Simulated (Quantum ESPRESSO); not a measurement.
# 1T-HfS2, 1 layer, stepped through the share of short-range exact exchange, part 2 of 3

Aim: how the results for 1T-HfS2, 1 layer change with the share of short-range exact exchange.

Quantum ESPRESSO 7.5; plane-wave DFT, PBE, SG15 norm-conserving pseudopotentials.

So far. Step 2 (Relaxing cell and ions of the reference):  The last row is no step: it is a fresh SCF in the final cell with a new plane-wave basis, +0 meV from the row before.

## (3) Self-consistent run, 0

The self-consistent run of this member.

Level of this step: plane-wave DFT, PBE, SG15 norm-conserving pseudopotentials (Quantum ESPRESSO 7.5).

The input, m0.scf.in:

```
&control
  prefix = 'm0.scf'
  outdir = './out'
  pseudo_dir = './pseudo'
  calculation = 'scf'
  tprnfor = .true.
/
&system
  ibrav = 0
  nat = 3
  ntyp = 2
  ecutwfc = 60
  ecutrho = 240
  occupations = 'fixed'
  nbnd = 22
/
&electrons
  conv_thr = 1e-08
  mixing_beta = 0.6
  electron_maxstep = 120
/
ATOMIC_SPECIES
  S   32.0600  S_ONCV_PBE-1.2.upf
  Hf  178.4900  Hf_ONCV_PBE-1.2.upf
CELL_PARAMETERS angstrom
  3.65378167500000 0.00000000000000 0.00000000000000
  -1.82689083700000 3.16426775000000 0.00000000000000
  0.00000000000000 0.00000000000000 18.21215919100000
ATOMIC_POSITIONS crystal
  S   0.666666666700 0.333333333300 0.420761194700
  Hf  0.000000000000 0.000000000000 0.500000000000
  S   0.333333333300 0.666666666700 0.579238805300
K_POINTS automatic
  9 9 1 0 0 0
```

Launch:

```sh
OMP_NUM_THREADS=1 mpirun -n 4 pw.x -nk 4 -in m0.scf.in > m0.scf.out
```

Log:

```text
[banner, memory and clock lines left out]
Program PWSCF v.7.5 starts
[citation notice left out]

[...]
Message from routine setup:
[...]
bravais-lattice index     =            0
     lattice parameter (alat)  =       6.9046  a.u.
     unit-cell volume          =    1420.9338 (a.u.)^3
     number of atoms/cell      =            3
     number of atomic types    =            2
     number of electrons       =        38.00
     number of Kohn-Sham states=           22
     kinetic-energy cutoff     =      60.0000  Ry
     charge density cutoff     =     240.0000  Ry
     scf convergence threshold =      1.0E-08
     mixing beta               =       0.6000
     number of iterations used =            8  plain     mixing
     Exchange-correlation= PBE
                           (   1   4   3   4   0   0   0)

[...]
PseudoPot. # 1 for S  read from file:
     ./pseudo/S_ONCV_PBE-1.2.upf
     Pseudo is Norm-conserving, Zval =  6.0
     Generated using ONCVPSP code by D. R. Hamann
     Using radial grid of  602 points,  4 beta functions with:
                l(1) =   0
                l(2) =   0
                l(3) =   1
                l(4) =   1

     PseudoPot. # 2 for Hf read from file:
     ./pseudo/Hf_ONCV_PBE-1.2.upf
     Pseudo is Norm-conserving, Zval = 26.0
     Generated using ONCVPSP code by D. R. Hamann
     Using radial grid of  602 points,  8 beta functions with:
                l(1) =   0
                l(2) =   0
                l(3) =   1
                l(4) =   1
                l(5) =   2
                l(6) =   2
                l(7) =   3
                l(8) =   3

     atomic species   valence    mass     pseudopotential
     S                 6.00    32.06000     S ( 1.00)
     Hf               26.00   178.49000     Hf( 1.00)

     12 Sym. Ops., with inversion, found

[...]
number of k points=    12
[...]
Dense  grid:    89041 G-vectors     FFT dimensions: (  36,  36, 180)

     Initial potential from superposition of free atoms

     starting charge      37.8578, renormalised to      38.0000

     negative rho (up, down):  2.100E-04 0.000E+00
     Starting wfcs are random

     per-process dynamical memory:    63.7 Mb

     Self-consistent Calculation

     iteration #  1     ecut=    60.00 Ry     beta= 0.60
     Davidson diagonalization with overlap
     ethr =  1.00E-02,  avg # of iterations = 15.9

     Threshold (ethr) on eigenvalues was too large:
     Diagonalizing with lowered threshold

     Davidson diagonalization with overlap
     ethr =  9.61E-04,  avg # of iterations =  1.5

     negative rho (up, down):  1.762E-05 0.000E+00

     total energy              =    -488.53505691 Ry
     estimated scf accuracy    <       0.35671495 Ry

     iteration #  2     ecut=    60.00 Ry     beta= 0.60
[...]
negative rho (up, down):  9.754E-06 0.000E+00

[...]
total energy              =    -488.58481889 Ry
     estimated scf accuracy    <       0.45571624 Ry

     iteration #  3     ecut=    60.00 Ry     beta= 0.60
[...]
negative rho (up, down):  3.227E-06 0.000E+00

[...]
total energy              =    -488.68216209 Ry
     estimated scf accuracy    <       0.01411995 Ry

     iteration #  4     ecut=    60.00 Ry     beta= 0.60
[...]
total energy              =    -488.68440707 Ry
     estimated scf accuracy    <       0.00323701 Ry

     iteration #  5     ecut=    60.00 Ry     beta= 0.60
[...]
total energy              =    -488.68520106 Ry
     estimated scf accuracy    <       0.00041375 Ry

     iteration #  6     ecut=    60.00 Ry     beta= 0.60
[...]
total energy              =    -488.68524709 Ry
     estimated scf accuracy    <       0.00002471 Ry

     iteration #  7     ecut=    60.00 Ry     beta= 0.60
[...]
total energy              =    -488.68525852 Ry
     estimated scf accuracy    <       0.00001839 Ry

     iteration #  8     ecut=    60.00 Ry     beta= 0.60
[...]
total energy              =    -488.68526041 Ry
     estimated scf accuracy    <       0.00000082 Ry

     iteration #  9     ecut=    60.00 Ry     beta= 0.60
[...]
total energy              =    -488.68526091 Ry
     estimated scf accuracy    <       0.00000049 Ry

     iteration # 10     ecut=    60.00 Ry     beta= 0.60
[...]
total energy              =    -488.68526083 Ry
     estimated scf accuracy    <       0.00000025 Ry

     iteration # 11     ecut=    60.00 Ry     beta= 0.60
[...]
End of self-consistent calculation

          k = 0.0000 0.0000 0.0000 ( 11239 PWs)   bands (ev):

   -63.1101 -31.7637 -31.6479 -31.6479 -13.8639 -13.1178 -13.0401 -12.9670
   -12.9670 -12.9299 -12.9225 -12.9225 -12.2810  -5.0810  -3.6886  -3.6886
    -1.9097  -1.0929  -1.0929   0.9555   0.9555   1.7024

          k = 0.0000 0.1283 0.0000 ( 11217 PWs)   bands (ev):

   -63.1094 -31.7597 -31.6691 -31.6526 -13.7350 -13.1057 -13.0387 -12.9680
   -12.9670 -12.9324 -12.9212 -12.9141 -12.3025  -4.9300  -3.9549  -3.6158
    -1.9041  -1.6584  -1.4107   0.9604   1.3575   1.9726

[...]
highest occupied, lowest unoccupied level (ev):    -1.0929    0.2264

!    total energy              =    -488.68526087 Ry
     estimated scf accuracy    <          8.0E-10 Ry

     The total energy is the sum of the following terms:
     one-electron contribution =   -1903.81591746 Ry
     hartree contribution      =     961.13590840 Ry
     xc contribution           =     -47.45036236 Ry
     ewald contribution        =     501.44511056 Ry

     convergence has been achieved in  11 iterations

     Forces acting on atoms (cartesian axes, Ry/au):

     atom    1 type  1   force =     0.00000000   -0.00000000   -0.00183126
     atom    2 type  2   force =     0.00000000    0.00000000    0.00000000
     atom    3 type  1   force =     0.00000000    0.00000000    0.00183126

     Total force =     0.002590     Total SCF correction =     0.000083

[...]
```

It took 22 s on 4 MPI ranks of Arm Neoverse V1, shared host; peak memory 0.48 GiB.

Read from the output:

| Property | Result |
| --- | --- |
| free energy | -6648.9017 eV |
| valence top, on the run's zero | -1.093 eV |
| conduction bottom, on the run's zero | 0.2264 eV |
| gap by band count | 1.319 eV |

## (4) Electrostatic potential, 0

plot_num = 11 writes the bare and Hartree potential, from which vacuum levels or, in a crystal, the mean potential are read.

The input, m0.pot.in:

```
&inputpp
  prefix = 'm0.scf'
  outdir = './out'
  filplot = 'm0.pot.dat'
  plot_num = 11
/
```

Launch:

```sh
OMP_NUM_THREADS=1 mpirun -n 4 pp.x -in m0.pot.in > m0.pot.out
```

Log:

```text
[banner, memory and clock lines left out]
Program POST-PROC v.7.5 starts

          URL

     ./out/m0.scf.save/

     IMPORTANT: XC functional enforced from input :
     Exchange-correlation= PBE
                           (   1   4   3   4   0   0   0)
     Any further DFT definition will be discarded
     Please, verify this is what you really want

     Calling punch_plot, plot_num =  11
     Writing data to file  m0.pot.dat
     Message from routine chdens:
     namelist plot not found or invalid, exiting
```

Elapsed: 0.79 s, on 4 MPI ranks; peak memory 0.09 GiB; 2.8 s of CPU time.

Read from the output:

```
potential in the middle of the vacuum, over the valence top : 6.413 eV
```

Electrostatic potential energy of an electron; zero at the highest filled level of the SCF mesh. The potential energy, planar mean by z:

| z (Å) | potential energy, planar mean (eV) |
| --- | --- |
| 0.0 | 6.41 |
| 0.5 | 6.41 |
| 1.0 | 6.41 |
| 1.5 | 6.41 |
| 2.0 | 6.41 |
| 2.5 | 6.41 |
| 3.0 | 6.41 |
| 3.5 | 6.41 |
| 4.0 | 6.41 |
| 4.5 | 6.41 |
| 5.0 | 6.40 |
| 5.5 | 6.37 |
| 6.0 | 6.21 |
| 6.5 | 5.40 |
| 7.0 | 1.59 |
| 7.5 | -12.9 |
| 8.0 | -9.04 |
| 8.5 | -6.69 |
| 9.0 | -16.7 |
| 9.5 | -10.9 |
| 10.0 | -5.77 |
| 10.5 | -16.2 |
| 11.0 | -2.55 |
| 11.5 | 4.42 |
| 12.0 | 6.01 |
| 12.5 | 6.33 |
| 13.0 | 6.40 |
| 13.5 | 6.41 |
| 14.0 | 6.41 |
| 14.5 | 6.41 |
| 15.0 | 6.41 |
| 15.5 | 6.41 |
| 16.0 | 6.41 |
| 16.5 | 6.41 |
| 17.0 | 6.41 |
| 17.5 | 6.41 |
| 18.0 | 6.41 |

## (5) SCF with pw.x, 0.1

Level of this step: plane-wave DFT, screened hybrid with 0.1 exact exchange, SG15 norm-conserving pseudopotentials (Quantum ESPRESSO 7.5). input_dft overrides the functional of the files.

m1.scf.in is the input of step 3 with these lines changed:

```diff
@@ -1,3 +1,3 @@
 &control
-  prefix = 'm0.scf'
+  prefix = 'm1.scf'
   outdir = './out'
@@ -15,2 +15,8 @@
   nbnd = 22
+  input_dft = 'hse'
+  exx_fraction = 0.1
+  nqx1 = 3
+  nqx2 = 3
+  nqx3 = 1
+  ecutfock = 60
 /
```

Launch:

```sh
OMP_NUM_THREADS=1 mpirun -n 4 pw.x -nk 4 -in m1.scf.in > m1.scf.out
```

Log:

```text
[banner, memory and clock lines left out]
Program PWSCF v.7.5 starts
[...]
Message from routine setup:
[...]
number of electrons       =        38.00
     number of Kohn-Sham states=           22
     kinetic-energy cutoff     =      60.0000  Ry
     charge density cutoff     =     240.0000  Ry
[...]
number of k points=    12
[...]
Dense  grid:    89041 G-vectors     FFT dimensions: (  36,  36, 180)
[...]
negative rho (up, down):  2.100E-04 0.000E+00
     Starting wfcs are random
[...]
negative rho (up, down):  1.762E-05 0.000E+00
[...]
estimated scf accuracy    <       0.35671495 Ry
[...]
negative rho (up, down):  9.754E-06 0.000E+00
[...]
estimated scf accuracy    <       0.45571624 Ry
[...]
negative rho (up, down):  3.227E-06 0.000E+00
[...]
estimated scf accuracy    <       0.01411995 Ry
[...]
estimated scf accuracy    <       0.00323701 Ry
[...]
estimated scf accuracy    <       0.00041375 Ry
[...]
estimated scf accuracy    <       0.00002471 Ry
[...]
estimated scf accuracy    <       0.00001839 Ry
[...]
estimated scf accuracy    <       0.00000082 Ry
[...]
estimated scf accuracy    <       0.00000049 Ry
[...]
estimated scf accuracy    <       0.00000025 Ry
[...]
highest occupied, lowest unoccupied level (ev):    -1.0929    0.2264
!    total energy              =    -488.68526087 Ry
     estimated scf accuracy    <          8.0E-10 Ry
     convergence has been achieved in  11 iterations
[...]
estimated scf accuracy    <       0.00016816 Ry
[...]
estimated scf accuracy    <       0.00001634 Ry
[...]
estimated scf accuracy    <       0.00000913 Ry
[...]
estimated scf accuracy    <       0.00000045 Ry
[...]
estimated scf accuracy    <       0.00000002 Ry
[...]
highest occupied, lowest unoccupied level (ev):    -1.3385    0.2330
!    total energy              =    -488.14646911 Ry
     estimated scf accuracy    <          7.5E-10 Ry
     convergence has been achieved in   6 iterations
[...]
estimated scf accuracy    <       0.00000160 Ry
[...]
estimated scf accuracy    <       0.00000171 Ry
[...]
estimated scf accuracy    <       0.00000002 Ry
[...]
estimated scf accuracy    <       0.00000001 Ry
[...]
highest occupied, lowest unoccupied level (ev):    -1.3399    0.2365
!    total energy              =    -488.14652715 Ry
     estimated scf accuracy    <          8.0E-10 Ry
     convergence has been achieved in   5 iterations
[...]
estimated scf accuracy    <       0.00000002 Ry
[...]
estimated scf accuracy    <       0.00000002 Ry
[...]
highest occupied, lowest unoccupied level (ev):    -1.3400    0.2370
!    total energy              =    -488.14652776 Ry
     estimated scf accuracy    <          9.1E-10 Ry
     convergence has been achieved in   3 iterations
[...]
highest occupied, lowest unoccupied level (ev):    -1.3398    0.2372
!    total energy              =    -488.14652778 Ry
     estimated scf accuracy    <          1.9E-09 Ry
     convergence has been achieved in   1 iterations
[...]
!!   total energy              =    -488.14652778 Ry
[...]
Total force =     0.006777     Total SCF correction =     0.000128
[...]
```

Elapsed: 1.9 min, on 4 MPI ranks; peak memory 4.2 GiB; 7.7 min of CPU time.

This step gave:

* free energy: -6641.5719 eV
* valence top, on the run's zero: -1.340 eV
* conduction bottom, on the run's zero: 0.2372 eV
* gap by band count: 1.577 eV

## (6) SCF with pw.x, 0.3

Level of this step: plane-wave DFT, screened hybrid with 0.3 exact exchange, SG15 norm-conserving pseudopotentials (Quantum ESPRESSO 7.5). input_dft overrides the functional of the files.

m5.scf.in is the input of step 5 with these lines changed:

```diff
@@ -1,3 +1,3 @@
 &control
-  prefix = 'm1.scf'
+  prefix = 'm5.scf'
   outdir = './out'
@@ -16,3 +16,3 @@
   input_dft = 'hse'
-  exx_fraction = 0.1
+  exx_fraction = 0.3
   nqx1 = 3
```

Launch:

```sh
OMP_NUM_THREADS=1 mpirun -n 4 pw.x -nk 4 -in m5.scf.in > m5.scf.out
```

Log:

```text
[banner, memory and clock lines left out]
Program PWSCF v.7.5 starts
[...]
Message from routine setup:
[...]
number of electrons       =        38.00
     number of Kohn-Sham states=           22
     kinetic-energy cutoff     =      60.0000  Ry
     charge density cutoff     =     240.0000  Ry
[...]
number of k points=    12
[...]
Dense  grid:    89041 G-vectors     FFT dimensions: (  36,  36, 180)
[...]
negative rho (up, down):  2.100E-04 0.000E+00
     Starting wfcs are random
[...]
negative rho (up, down):  1.762E-05 0.000E+00
[...]
estimated scf accuracy    <       0.35671495 Ry
[...]
negative rho (up, down):  9.754E-06 0.000E+00
[...]
estimated scf accuracy    <       0.45571624 Ry
[...]
negative rho (up, down):  3.227E-06 0.000E+00
[...]
estimated scf accuracy    <       0.01411995 Ry
[...]
estimated scf accuracy    <       0.00323701 Ry
[...]
estimated scf accuracy    <       0.00041375 Ry
[...]
estimated scf accuracy    <       0.00002471 Ry
[...]
estimated scf accuracy    <       0.00001839 Ry
[...]
estimated scf accuracy    <       0.00000082 Ry
[...]
estimated scf accuracy    <       0.00000049 Ry
[...]
estimated scf accuracy    <       0.00000025 Ry
[...]
highest occupied, lowest unoccupied level (ev):    -1.0929    0.2264
!    total energy              =    -488.68526087 Ry
     estimated scf accuracy    <          8.0E-10 Ry
     convergence has been achieved in  11 iterations
[...]
estimated scf accuracy    <       0.00141180 Ry
[...]
estimated scf accuracy    <       0.00013980 Ry
[...]
estimated scf accuracy    <       0.00005308 Ry
[...]
estimated scf accuracy    <       0.00000212 Ry
[...]
estimated scf accuracy    <       0.00000009 Ry
[...]
highest occupied, lowest unoccupied level (ev):    -1.8305    0.2334
!    total energy              =    -487.07486919 Ry
     estimated scf accuracy    <          3.3E-09 Ry
     convergence has been achieved in   6 iterations
[...]
estimated scf accuracy    <       0.00004282 Ry
[...]
estimated scf accuracy    <       0.00002420 Ry
[...]
estimated scf accuracy    <       0.00000102 Ry
[...]
estimated scf accuracy    <       0.00000006 Ry
[...]
highest occupied, lowest unoccupied level (ev):    -1.8409    0.2552
!    total energy              =    -487.07613288 Ry
     estimated scf accuracy    <          2.3E-09 Ry
     convergence has been achieved in   5 iterations
[...]
estimated scf accuracy    <       0.00000649 Ry
[...]
estimated scf accuracy    <       0.00000452 Ry
[...]
estimated scf accuracy    <       0.00000009 Ry
[...]
estimated scf accuracy    <       0.00000001 Ry
[...]
highest occupied, lowest unoccupied level (ev):    -1.8418    0.2622
!    total energy              =    -487.07619984 Ry
     estimated scf accuracy    <          6.7E-10 Ry
     convergence has been achieved in   5 iterations
[...]
estimated scf accuracy    <       0.00000082 Ry
[...]
estimated scf accuracy    <       0.00000056 Ry
[...]
estimated scf accuracy    <       0.00000001 Ry
[...]
highest occupied, lowest unoccupied level (ev):    -1.8418    0.2646
!    total energy              =    -487.07620702 Ry
     estimated scf accuracy    <          1.4E-09 Ry
     convergence has been achieved in   4 iterations
[...]
estimated scf accuracy    <       0.00000009 Ry
[...]
estimated scf accuracy    <       0.00000005 Ry
[...]
highest occupied, lowest unoccupied level (ev):    -1.8420    0.2653
!    total energy              =    -487.07620790 Ry
     estimated scf accuracy    <          1.5E-09 Ry
     convergence has been achieved in   3 iterations
[...]
highest occupied, lowest unoccupied level (ev):    -1.8418    0.2656
!    total energy              =    -487.07620801 Ry
     estimated scf accuracy    <          8.7E-09 Ry
     convergence has been achieved in   1 iterations
[...]
highest occupied, lowest unoccupied level (ev):    -1.8420    0.2659
!    total energy              =    -487.07620802 Ry
     estimated scf accuracy    <          5.6E-09 Ry
     convergence has been achieved in   1 iterations
[...]
!!   total energy              =    -487.07620802 Ry
[...]
Total force =     0.025571     Total SCF correction =     0.000082
[...]
```

Run time: 2.9 min. Hardware: 4 MPI ranks; peak memory 4.2 GiB; 12 min of CPU time.

Numbers from this step:

```
free energy                          : -6627.0094 eV
valence top, on the run's zero       : -1.842 eV
conduction bottom, on the run's zero : 0.2659 eV
gap by band count                    : 2.108 eV
```

[end of part 2 of 3]

[Logs are printed without paths, hosts, clocks, repeated set-up lines and the standing remarks that a program may print on its own settings, such as how far it seeks lower states.]

[Hosts, paths, dates, database ids (printed as entryN), source tags and the programs' standing remarks are cut or masked in the printed files.]

[Maps of the electrostatic potential energy from the unnamed code leave out the sawtooth potential of an applied field or a dipole correction, so their vacuum need not be flat; planar profiles and work functions include it.]
